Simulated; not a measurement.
# Photoemission of Ge(111) with CH3

Wanted: the XPS lines and the band structure of Ge(111) with CH3.

Method: DFT, PBE, plane-wave PAW, default files, scalar-relativistic.

## Step 1: Starting point

The cell holds 44 atoms: 16 H, 4 C and 24 Ge. Its edges and angles: a = 8.004 Å, b = 8.004 Å, c = 25.173 Å, α = 90.0°, β = 90.0°, γ = 60.0°. It derives from Ge. How the cell was made: terminated face; group: CH3; share of top atoms: 1; rest: H; oxygen in back bonds: 0; lower face: H. Regions: ad, 16 atoms (4 C and 12 H); L1, 4 atoms (4 Ge); L2, 4 atoms (4 Ge); L3, 4 atoms (4 Ge); mid, 4 atoms (4 Ge); rest, 12 atoms (8 Ge and 4 H). Vacuum lies along c.

## Step 2: Relaxing the atoms

Levels and vacuum steps follow bond lengths, so the atoms are relaxed first. 12 atoms are held to stand for the bulk. A dipole correction cancels the field between unlike faces.

Input file input.yaml:

```yaml
crystal:
  lattice:
    - [8.004448763, 0.0, 0.0]
    - [4.0022243815, 6.9320559721, 0.0]
    - [0.0, 0.0, 25.1725556781]
  atoms:
    - { symbol: H, position: [0.128678443, 0.0, 0.721919376] }
    - { symbol: H, position: [0.872090912, 0.128389038, 0.721919376] }
    - { symbol: H, position: [0.000479951, 0.871610962, 0.721919376] }
    - { symbol: H, position: [0.628678443, 0.0, 0.721919376] }
    - { symbol: H, position: [0.372090912, 0.128389038, 0.721919376] }
    - { symbol: H, position: [0.500479951, 0.871610962, 0.721919376] }
    - { symbol: H, position: [0.128678443, 0.5, 0.721919376] }
    - { symbol: H, position: [0.872090912, 0.628389038, 0.721919376] }
    - { symbol: H, position: [0.000479951, 0.371610962, 0.721919376] }
    - { symbol: H, position: [0.628678443, 0.5, 0.721919376] }
    - { symbol: H, position: [0.372090912, 0.628389038, 0.721919376] }
    - { symbol: H, position: [0.500479951, 0.371610962, 0.721919376] }
    - { symbol: C, position: [0.0, 0.0, 0.707618086] }
    - { symbol: C, position: [0.5, 0.0, 0.707618086] }
    - { symbol: C, position: [0.0, 0.5, 0.707618086] }
    - { symbol: C, position: [0.5, 0.5, 0.707618086] }
    - { symbol: Ge, position: [0.0, 0.0, 0.631741802] }
    - { symbol: Ge, position: [0.5, 0.0, 0.631741802] }
    - { symbol: Ge, position: [0.0, 0.5, 0.631741802] }
    - { symbol: Ge, position: [0.5, 0.5, 0.631741802] }
    - { symbol: Ge, position: [0.833333333, 0.333333333, 0.599287782] }
    - { symbol: Ge, position: [0.333333333, 0.333333333, 0.599287782] }
    - { symbol: Ge, position: [0.833333333, 0.833333333, 0.599287782] }
    - { symbol: Ge, position: [0.333333333, 0.833333333, 0.599287782] }
    - { symbol: Ge, position: [0.833333333, 0.333333333, 0.501925721] }
    - { symbol: Ge, position: [0.333333333, 0.333333333, 0.501925721] }
    - { symbol: Ge, position: [0.833333333, 0.833333333, 0.501925721] }
    - { symbol: Ge, position: [0.333333333, 0.833333333, 0.501925721] }
    - { symbol: Ge, position: [0.166666667, 0.166666667, 0.469471701] }
    - { symbol: Ge, position: [0.666666667, 0.166666667, 0.469471701] }
    - { symbol: Ge, position: [0.166666667, 0.666666667, 0.469471701] }
    - { symbol: Ge, position: [0.666666667, 0.666666667, 0.469471701] }
    - { symbol: Ge, position: [0.166666667, 0.166666667, 0.37210964] }
    - { symbol: Ge, position: [0.666666667, 0.166666667, 0.37210964] }
    - { symbol: Ge, position: [0.166666667, 0.666666667, 0.37210964] }
    - { symbol: Ge, position: [0.666666667, 0.666666667, 0.37210964] }
    - { symbol: Ge, position: [0.0, 0.0, 0.33965562] }
    - { symbol: Ge, position: [0.5, 0.0, 0.33965562] }
    - { symbol: Ge, position: [0.0, 0.5, 0.33965562] }
    - { symbol: Ge, position: [0.5, 0.5, 0.33965562] }
    - { symbol: H, position: [0.0, 0.0, 0.278080624] }
    - { symbol: H, position: [0.5, 0.0, 0.278080624] }
    - { symbol: H, position: [0.0, 0.5, 0.278080624] }
    - { symbol: H, position: [0.5, 0.5, 0.278080624] }
kpoints:
  mp_grid: { grid: [3, 3, 1] }
scf:
  occupations: { method: fermi_dirac, width: 0.02 }
  n_extra_bands: 30
hamiltonian:
  xc: pbe
  pseudopotentials: { kind: paw }
output:
  forces: true
  write_potential: true
  volumetric_format: []
efield:
  axis: 3
  dipole_correction: true
relax:
  f_tol: 0.03
  max_steps: 70
  constraints: [{ sites: [32, 33, 34, 35, 36, 37, 38, 39, 40, 41, 42, 43] }]
```

Run with:

```console
$ dft run input.yaml --threads 8 --pin off --max-ram 22528MiB --backend cpu --events-out ev --progress --plain --runs-dir out
```

Numbers of over 12 decimals in the logs are rounded to 6 here.

The program printed:

```text
scf.n_extra_bands = 30 over 184 filled bands (N_el = 368.0): the run solves 214 bands
Engine: dft, aarch64-unknown-linux-gnu
Pseudopotentials: kind: paw
Pseudopotential: H, paw, valence charge 1, recommended cutoff 420 eV (normal), H.paw
Pseudopotential: C, paw, valence charge 4, recommended cutoff 420 eV (normal), C.paw
Pseudopotential: Ge, paw, valence charge 14, recommended cutoff 420 eV (normal), Ge.paw
Functional definition: PBE
  parameter kappa = 0.804
  parameter beta = 0.066725
  exchange = pbe_x(kappa = kappa, mu = beta*pi^2/3)
  correlation = pbe_c(beta = beta)
Crystal: 44 atoms, lattice volume = 1396.757 Å³
Basis set: ecut = 420 eV, 27271 PW (Γ), exchange–correlation on 108×108×360 points (8 copies of the dense FFT grid, shifted against one another)
Bands: 214, of which v1, the nominal top of the filled ones, is band 184 counted from 1 (183 counted from 0)
Symmetry: 4 space group operations
Space group: P1 (ITA 1), of the structure as read, at distance tolerance 1.1e-4 Å
k-points: 5 of 9 (time reversal used)
Non-local potential: H, projectors of the file, l = 0: 2, l = 1: 1
Non-local potential: C, projectors of the file, l = 0: 2, l = 1: 2, l = 2: 1
Non-local potential: Ge, projectors of the file, l = 0: 2, l = 1: 2, l = 2: 3, l = 3: 1
PAW form: soft (Blöchl's): semilocal exchange-correlation on the pseudo side does not see the compensation charge
PAW one-centre angular grid: H, 110 points (default); XC on 64 Gauss nodes
PAW one-centre angular grid: C, 110 points (default); XC on 64 Gauss nodes
PAW one-centre angular grid: Ge, 590 points (default); XC on 64 Gauss nodes
Initial density: superposition of atomic densities (neutral atoms: chi_scale 0, normalization atom), corrected by the library's trained network
Initial wavefunctions: pseudopotential atomic-orbital guess
Functional: x = pbe(κ = 0.804, μ = 0.219515), c = pbe(β = 0.066725)
SCF iter   1: F=—  HF=-104337.628625 eV  |F-HF|=—  |Δ(HF+E_count)|=         —  Δρ=2.01e-3  dr2=3.97e-1  ethr=1.77e-3  p=0.421 e·Å  D=5.46e-2 V/Å  ΔV_dip=-1.37 eV  dr2_dipole=5.18e-2  V_vac-E_F(+/−)=2.91/4.28 eV  ⟨swp⟩=6.2  Hψ=3977  notcnv=0  defer=20
efield: sawtooth ramp at fractional position 0.9500 (placed from the atoms, in the widest stretch of the axis that holds none; the zero of the levels goes with the place), width 0.1000; the density the first Hamiltonian is built on has a dipole p = 0.421 e·Å; the dipole correction subtracts the counter field D = 5.46e-2 V/Å, which shifts the + side's vacuum level by -1.37 eV against the − side's; the planar-averaged density in the ramp window peaks in size at 1.3e-4 e/Å³
preconditioner: auto → Resta (q_TF=auto, 2.184 Å⁻¹)  ε∞=1.8  [insulator: Δε(μ)=0.480 eV  Ē_g=21.027 eV  σ=0.020 eV  W_gap=1.00  n_scr=238 (ndim 8)  ℏωp=19.1 eV  f_vac=0.507  D(μ)=0.00/eV (n_scr^D=0)  ε∞_Penn≈1.8  vacuum switching on, ρ_ref=3.2e-2 e/Å³]
SCF iter   2: F=—  HF=-104337.631328 eV  |F-HF|=—  |Δ(HF+E_count)|=   2.70e-3  Δρ=1.77e-3  dr2=4.88e-1  ethr=1.08e-4  p=0.143 e·Å  D=1.86e-2 V/Å  ΔV_dip=-0.47 eV  dr2_dipole=1.69e-1  V_vac-E_F(+/−)=3.66/4.13 eV  ⟨swp⟩=3.2  Hψ=1455  notcnv=0  defer=105
SCF iter   3: F=—  HF=-104337.568542 eV  |F-HF|=—  |Δ(HF+E_count)|=   6.28e-2  Δρ=6.35e-4  dr2=7.76e-2  ethr=1.08e-4  p=0.373 e·Å  D=4.83e-2 V/Å  ΔV_dip=-1.22 eV  dr2_dipole=3.87e-2  V_vac-E_F(+/−)=3.12/4.33 eV  ⟨swp⟩=3.0  Hψ=1352  notcnv=0  defer=117
SCF iter   4: F=—  HF=-104337.558881 eV  |F-HF|=—  |Δ(HF+E_count)|=   9.66e-3  Δρ=3.87e-4  dr2=3.95e-3  ethr=2.11e-5  p=0.294 e·Å  D=3.81e-2 V/Å  ΔV_dip=-0.96 eV  dr2_dipole=3.46e-4  V_vac-E_F(+/−)=3.19/4.15 eV  ⟨swp⟩=4.2  Hψ=1186  notcnv=0  defer=117
SCF iter   5: F=—  HF=-104337.559973 eV  |F-HF|=—  |Δ(HF+E_count)|=   1.09e-3  Δρ=1.38e-4  dr2=5.20e-4  ethr=1.07e-6  p=0.299 e·Å  D=3.88e-2 V/Å  ΔV_dip=-0.98 eV  dr2_dipole=3.51e-7  V_vac-E_F(+/−)=3.16/4.14 eV  ⟨swp⟩=2.2  Hψ=1438  notcnv=0  defer=114
SCF iter   6: F=—  HF=-104337.560254 eV  |F-HF|=—  |Δ(HF+E_count)|=   2.80e-4  Δρ=5.97e-5  dr2=5.15e-5  ethr=1.41e-7  p=0.296 e·Å  D=3.84e-2 V/Å  ΔV_dip=-0.97 eV  dr2_dipole=2.38e-6  V_vac-E_F(+/−)=3.15/4.12 eV  ⟨swp⟩=2.0  Hψ=1195  notcnv=0  defer=114
SCF iter   7: F=-104337.560297 eV  HF=-104337.560302 eV  |F-HF|=5.62e-6  |Δ(HF+E_count)|=   4.86e-5  Δρ=2.13e-5  dr2=6.58e-6  ethr=6.11e-9  p=0.297 e·Å  D=3.85e-2 V/Å  ΔV_dip=-0.97 eV  dr2_dipole=3.14e-7  V_vac-E_F(+/−)=3.15/4.12 eV  ⟨swp⟩=11.0  Hψ=9292  notcnv=0
SCF 1 converged in 7 iterations: F = -104337.560297 eV  dr2 = 6.58e-6
  greatest PAW one-centre occupation: 0.998 electrons in one spin orbital (limit 2), on the Ge atom at site 19 (counted from 0), in its partial waves of l = 2
relax step   1: F+E_penalty+E_count = -104337.56029663 eV  Δ(F+E_penalty+E_count) = +0.000e0 eV  max|allowed force component| = 1.397e0 eV/Å  Δτ_max = 0.0000 Å  (7 SCF iters, dr2 threshold 2.25e-5 eV, accepted)
Initial density: handed on by an earlier stage of this run
Initial wavefunctions: those handed on with the density
iter 1 solved again at ethr=3.84e-4 eV; its pass at ethr=3.10e-3 eV (dr2=1.41e0 eV) is discarded
SCF iter   1: F=—  HF=-104338.192907 eV  |F-HF|=—  |Δ(HF+E_count)|=         —  Δρ=1.35e-2  dr2=1.44e0  ethr=3.84e-4  p=0.297 e·Å  D=3.85e-2 V/Å  ΔV_dip=-0.97 eV  dr2_dipole=2.02e-2  V_vac-E_F(+/−)=3.08/4.05 eV  ⟨swp⟩=1.0  Hψ=3302  notcnv=0  defer=92
efield: sawtooth ramp at fractional position 0.9500 (handed on by an earlier solve), width 0.1000; the density the first Hamiltonian is built on has a dipole p = 0.297 e·Å; the dipole correction subtracts the counter field D = 3.85e-2 V/Å, which shifts the + side's vacuum level by -0.97 eV against the − side's; the planar-averaged density in the ramp window peaks in size at 3.0e-5 e/Å³
preconditioner: auto → Resta (q_TF=auto, 2.184 Å⁻¹)  ε∞=1.8  [insulator: Δε(μ)=0.546 eV  Ē_g=20.994 eV  σ=0.020 eV  W_gap=1.00  n_scr=238 (ndim 8)  ℏωp=19.1 eV  f_vac=0.500  D(μ)=0.00/eV (n_scr^D=0)  ε∞_Penn≈1.8  vacuum switching on, ρ_ref=3.2e-2 e/Å³]
SCF iter   2: F=—  HF=-104337.900811 eV  |F-HF|=—  |Δ(HF+E_count)|=   2.92e-1  Δρ=5.93e-3  dr2=2.07e-1  ethr=3.84e-4  p=0.129 e·Å  D=1.67e-2 V/Å  ΔV_dip=-0.42 eV  dr2_dipole=1.30e-2  V_vac-E_F(+/−)=3.54/3.96 eV  ⟨swp⟩=2.4  Hψ=1340  notcnv=0  defer=92
SCF iter   3: F=—  HF=-104337.928713 eV  |F-HF|=—  |Δ(HF+E_count)|=   2.79e-2  Δρ=2.02e-3  dr2=3.22e-1  ethr=5.63e-5  p=0.373 e·Å  D=4.83e-2 V/Å  ΔV_dip=-1.22 eV  dr2_dipole=1.66e-1  V_vac-E_F(+/−)=3.06/4.28 eV  ⟨swp⟩=3.0  Hψ=1615  notcnv=0  defer=114
[...]
WARN: The output density's exchange-correlation potential varies sharply where the density is thin. Do not read a vacuum level from v_tot or v_xc, or from such a field of the output density. On a cell that repeats whose density bears no net charge and no dipole along the vacuum's axis use v_es (v_loc + v_h of the components); under efield.dipole_correction with no amplitude use v_es + v_field, which holds any externa [...]
SCF converged after 8 iterations
Free energy (F): -104337.949446 eV
Harris-Foulkes:  -104337.949446 eV  (|F-HF|=1.68e-8)
Internal energy: -104337.949445 eV  (E = F + TS)
E sigma→0 (E₀):  -104337.949446 eV
Entropy (-TS):   -0.000000 eV (-0.000 meV/atom)
Fermi energy:    1.655899 eV
Dipole field:    D = 0.029132 V/Å  (p = 0.224871 e·Å, saw-weighted, corrected)
Work function:   Φ+ = 3.2792 eV   Φ− = 4.0125 eV
Levels:          The Fermi level and band energies are counted from a zero that moves with the ramp; work functions are not
--- Per-component energies (eV) ---
  E_band       = -6136.065043
  E_kinetic    = 3254.373656
  E_local      = -363755.397416  (includes V_loc(G=0)·N_el)
  E_nonlocal   = 10188.603550
  E_hartree    = 176857.205032
  E_xc         = -2146.550190
  E_vxc        = -1969.823773  (∫ρ·V_xc dr)
  E_paw        = -48893.571532  (= ΣΔE_a)
  E_vpaw       = -7567.503793  (= ΣTr[D̂ρ^β])
  E_aug_tail   = -0.013402  (compensation charges beyond the density's cutoff)
  E_efield     = 0.003275  (sawtooth field / dipole correction)
  E_vefield    = -0.711726  (∫n·V_field dr)
  E_ewald      = 120157.397581
  E_smearing   = -0.000000  (= −TS)
  E_closure    = -0.000000  (closes the sum)
  Σ components = -104337.949446   (vs F -104337.949446, Δ=0.00e0)
--- Forces (eV/Å), atoms counted from 1 ---
  atom   1  H      0.00428686    -0.00169174    -0.00034936
  atom   2  H     -0.00065586     0.00423358    -0.00172144
  atom   3  H     -0.00322453    -0.00280224    -0.00086166
  atom   4  H      0.00428686    -0.00169174    -0.00034936
  atom   5  H     -0.00065586     0.00423358    -0.00172144
  atom   6  H     -0.00322453    -0.00280224    -0.00086166
  atom   7  H      0.00428686    -0.00169174    -0.00034936
  atom   8  H     -0.00065586     0.00423358    -0.00172144
  atom   9  H     -0.00322453    -0.00280224    -0.00086166
  atom  10  H      0.00428686    -0.00169174    -0.00034936
  atom  11  H     -0.00065586     0.00423358    -0.00172144
  atom  12  H     -0.00322453    -0.00280224    -0.00086166
  atom  13  C     -0.00008242    -0.00008521     0.00755567
  atom  14  C     -0.00008242    -0.00008521     0.00755567
  atom  15  C     -0.00008242    -0.00008521     0.00755567
  atom  16  C     -0.00008242    -0.00008521     0.00755567
  atom  17  Ge    -0.00076120     0.00035217     0.00231679
  atom  18  Ge    -0.00076120     0.00035217     0.00231679
  atom  19  Ge    -0.00076120     0.00035217     0.00231679
  atom  20  Ge    -0.00076120     0.00035217     0.00231679
  atom  21  Ge     0.00021107    -0.00012457     0.00817562
  atom  22  Ge     0.00021107    -0.00012457     0.00817562
  atom  23  Ge     0.00021107    -0.00012457     0.00817562
  atom  24  Ge     0.00021107    -0.00012457     0.00817562
  atom  25  Ge    -0.00016961     0.00009794     0.00450879
  atom  26  Ge    -0.00016961     0.00009794     0.00450879
  atom  27  Ge    -0.00016961     0.00009794     0.00450879
  atom  28  Ge    -0.00016961     0.00009794     0.00450879
  atom  29  Ge     0.00009524    -0.00003405    -0.00331258
  atom  30  Ge     0.00009524    -0.00003405    -0.00331258
  atom  31  Ge     0.00009524    -0.00003405    -0.00331258
  atom  32  Ge     0.00009524    -0.00003405    -0.00331258
  atom  33  Ge     0.00031584     0.00005446    -0.06538758
  atom  34  Ge     0.00031584     0.00005446    -0.06538758
  atom  35  Ge     0.00031584     0.00005446    -0.06538758
  atom  36  Ge     0.00031584     0.00005446    -0.06538758
  atom  37  Ge    -0.00011632    -0.00001878     0.14062486
  atom  38  Ge    -0.00011632    -0.00001878     0.14062486
  atom  39  Ge    -0.00011632    -0.00001878     0.14062486
  atom  40  Ge    -0.00011632    -0.00001878     0.14062486
  atom  41  H      0.00009765     0.00001620    -0.09153223
  atom  42  H      0.00009765     0.00001620    -0.09153223
  atom  43  H      0.00009765     0.00001620    -0.09153223
  atom  44  H      0.00009765     0.00001620    -0.09153223
  max |Σ_I F_I| component: 6.76e-5 eV/Å
--- Band table (eV; the first three rows and the last of 5) ---
  k-point 0: bands = [... 180 lower, 0.8529, 0.8530, 1.3673, 1.3674, 1.9306, 2.1405, 2.2705, 2.4164, ... 26 higher]
  k-point 1: bands = [... 180 lower, -0.0108, 0.2025, 0.3377, 0.9045, 2.6061, 2.6347, 3.0314, 3.0805, ... 26 higher]
  k-point 2: bands = [... 180 lower, -0.0108, 0.2025, 0.3377, 0.9045, 2.6061, 2.6347, 3.0313, 3.0805, ... 26 higher]
  k-point 4: bands = [... 180 lower, -0.6534, 0.0176, 0.0178, 0.0178, 3.6558, 3.6559, 3.6559, 3.7127, ... 26 higher]
--- Relaxed structure (5 steps of the walk, 4 accepted, 0 SCFs on fresh bases) ---
  F+E_penalty+E_count = -104337.94944561 eV   max|allowed force component| = 8.176e-3 eV/Å
  atoms:
    - { symbol: H, position: [0.114097, 0.025483, 0.729575] }
    - { symbol: H, position: [0.860679, 0.114000, 0.729610] }
    - { symbol: H, position: [0.025578, 0.860580, 0.729596] }
    - { symbol: H, position: [0.614097, 0.025483, 0.729575] }
    - { symbol: H, position: [0.360679, 0.114000, 0.729610] }
    - { symbol: H, position: [0.525578, 0.860580, 0.729596] }
    - { symbol: H, position: [0.114097, 0.525483, 0.729575] }
    - { symbol: H, position: [0.860679, 0.614000, 0.729610] }
    - { symbol: H, position: [0.025578, 0.360580, 0.729596] }
    - { symbol: H, position: [0.614097, 0.525483, 0.729575] }
    - { symbol: H, position: [0.360679, 0.614000, 0.729610] }
    - { symbol: H, position: [0.525578, 0.360580, 0.729596] }
    - { symbol: C, position: [9.472209431708468e-5, 2.5099690750662864e-5, 0.714684] }
    - { symbol: C, position: [0.500095, 2.5099690750662864e-5, 0.714684] }
    - { symbol: C, position: [9.47220943170457e-5, 0.500025, 0.714684] }
    - { symbol: C, position: [0.500095, 0.500025, 0.714684] }
    - { symbol: Ge, position: [5.831074467332624e-5, 1.8210488126622093e-5, 0.635076] }
    - { symbol: Ge, position: [0.500058, 1.8210488126622093e-5, 0.635076] }
    - { symbol: Ge, position: [5.831074467332886e-5, 0.500018, 0.635076] }
    - { symbol: Ge, position: [0.500058, 0.500018, 0.635076] }
    - { symbol: Ge, position: [0.833386, 0.333351, 0.601937] }
    - { symbol: Ge, position: [0.333386, 0.333351, 0.601937] }
    - { symbol: Ge, position: [0.833386, 0.833351, 0.601937] }
    - { symbol: Ge, position: [0.333386, 0.833351, 0.601937] }
    - { symbol: Ge, position: [0.833373, 0.333337, 0.503811] }
    - { symbol: Ge, position: [0.333373, 0.333337, 0.503811] }
    - { symbol: Ge, position: [0.833373, 0.833337, 0.503811] }
    - { symbol: Ge, position: [0.333373, 0.833337, 0.503811] }
    - { symbol: Ge, position: [0.166701, 0.166670, 0.470216] }
    - { symbol: Ge, position: [0.666701, 0.166670, 0.470216] }
    - { symbol: Ge, position: [0.166701, 0.666670, 0.470216] }
    - { symbol: Ge, position: [0.666701, 0.666670, 0.470216] }
    - { symbol: Ge, position: [0.166666667, 0.166666667, 0.372110] }
    - { symbol: Ge, position: [0.666667, 0.166666667, 0.372110] }
    - { symbol: Ge, position: [0.166667, 0.666666667, 0.372110] }
    - { symbol: Ge, position: [0.666667, 0.666666667, 0.372110] }
    - { symbol: Ge, position: [0.0, 0.0, 0.339656] }
    - { symbol: Ge, position: [0.5, 0.0, 0.339656] }
    - { symbol: Ge, position: [2.7755575615628914e-17, 0.500000, 0.339656] }
    - { symbol: Ge, position: [0.5, 0.500000, 0.339656] }
    - { symbol: H, position: [0.0, 0.0, 0.278080624] }
    - { symbol: H, position: [0.5, 0.0, 0.278080624] }
    - { symbol: H, position: [2.7755575615628914e-17, 0.500000, 0.278080624] }
    - { symbol: H, position: [0.5, 0.500000, 0.278080624] }
```

Wall time 2.1 min (8 threads of Arm Neoverse V2, shared host); peak memory 6.4 GiB.

The steps of the relaxation:

```
step  energy less that of the first step (eV)  largest force component (eV/Å)
   1                                   0.0000                          1.3967
   2                                  -0.3261                          0.6744
   3                                  -0.3837                          0.2535
   4                                  -0.3831                          0.2072
   5                                  -0.3891                          0.0082
```

Relaxation step 4 was tried and not accepted.

Forces are held to the 4 operations that the run works with; a distortion that breaks them can't arise in this run.

The atoms that moved most (Å):

```
atom      dx      dy     dz  length
  H8  -0.149  -0.100  0.194   0.264
  H2  -0.149  -0.100  0.194   0.264
 H11  -0.149  -0.100  0.194   0.264
  H5  -0.149  -0.100  0.194   0.264
 H10  -0.015   0.177  0.193   0.262
  H7  -0.015   0.177  0.193   0.262
  H1  -0.015   0.177  0.193   0.262
  H4  -0.015   0.177  0.193   0.262
```

This step gave:

```
free energy                                                         : -104337.9494 eV
Fermi energy                                                        : 1.656 eV
symmetry operations                                                 : 4
gap on the k-mesh                                                   : 0.5632 eV
ionisation potential, upper face                                    : 3.568 eV
upper vacuum level less the lowest empty level (Kohn–Sham affinity) : 3.005 eV
ionisation potential, lower face                                    : 4.301 eV
```

The relaxation ends 8.8 meV an atom lower, with a largest force component of 0.0082 eV/Å on the free atoms.

[end of part 1 of 4]

[Logs are printed without paths, hosts, clocks, repeated set-up lines and the standing remarks that a program may print on its own settings, such as how far it seeks lower states.]

[Hosts, paths, dates, database ids (printed as entryN), source tags and the programs' standing remarks are cut or masked in the printed files.]

[Maps of the electrostatic potential energy from the program leave out the sawtooth potential of an applied field or a dipole correction, so their vacuum need not be flat; work functions include it.]
